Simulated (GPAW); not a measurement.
Entries from a set of simulations; values are calculated unless marked as measured.

```
Settings that the conductance of CO in line between two Ru chains needs
1.0
     9.00000    0.00000    0.00000
     0.00000    9.00000    0.00000
     0.00000    0.00000   33.76690
Ru C O
14 1 1
Direct
  0.50000 0.50000 0.03332
  0.50000 0.50000 0.09995
  0.50000 0.50000 0.16658
  0.50000 0.50000 0.23322
  0.50000 0.50000 0.29985
  0.50000 0.50000 0.36648
  0.50000 0.50000 0.43312
  0.50000 0.50000 0.56688
  0.50000 0.50000 0.63352
  0.50000 0.50000 0.70015
  0.50000 0.50000 0.76678
  0.50000 0.50000 0.83342
  0.50000 0.50000 0.90005
  0.50000 0.50000 0.96668
  0.50000 0.50000 0.48445
  0.50000 0.50000 0.51881
# method: GPAW LCAO, PAW setups; Landauer transmission from Green's functions with principal layers (ASE), zero bias (and 1 further level or step)
# program: GPAW 26.7.0
# settings of one run: DZP basis, PBE, grid spacing 0.18 Å, smearing width 0.1 eV, energies (-2, 2, 0.05) eV, broadening 0.0001 eV, 1×1×3 SCF mesh, 10 k-points along the leads, period 11.25 Å, temperature 300 K, bias (0.1, 0.2, 0.5, 1, 1.5, 2) V
# cost: 18 runs, 1.7 h in all on 2 threads of Intel Xeon 6975P-C (Granite Rapids), shared host (the runs of this entry)
# notes: This run has no spin polarisation, although Ru can carry a moment. The geometry was built from estimated bond lengths and not relaxed, so the numbers describe this model structure. The run had no spin polarisation, so a magnetic state, which chains and small molecules with open shells often have, wasn’t tested. The currents use the zero-bias T(E) throughout, which holds only while the bias is small against the distance to the nearest feature.
# conductance at the base settings: 1.83 G₀
# range over the energy step (0.0125 to 0.2 eV): 1.83 to 1.83 G₀
# range over the smearing (0.01 to 0.4 eV): 1.75 to 1.85 G₀
# range over the width of the vacuum box (5 to 13 Å): 1.80 to 1.83 G₀
# range over the k-points along the lead (2 to 30): 1.83 to 1.83 G₀
```

[Logs are printed without paths, hosts, clocks, repeated set-up lines and the standing remarks that a program may print on its own settings, such as how far it seeks lower states.]

[Hosts, paths, dates, database ids (printed as entryN), source tags and the programs' standing remarks are cut or masked in the printed files.]
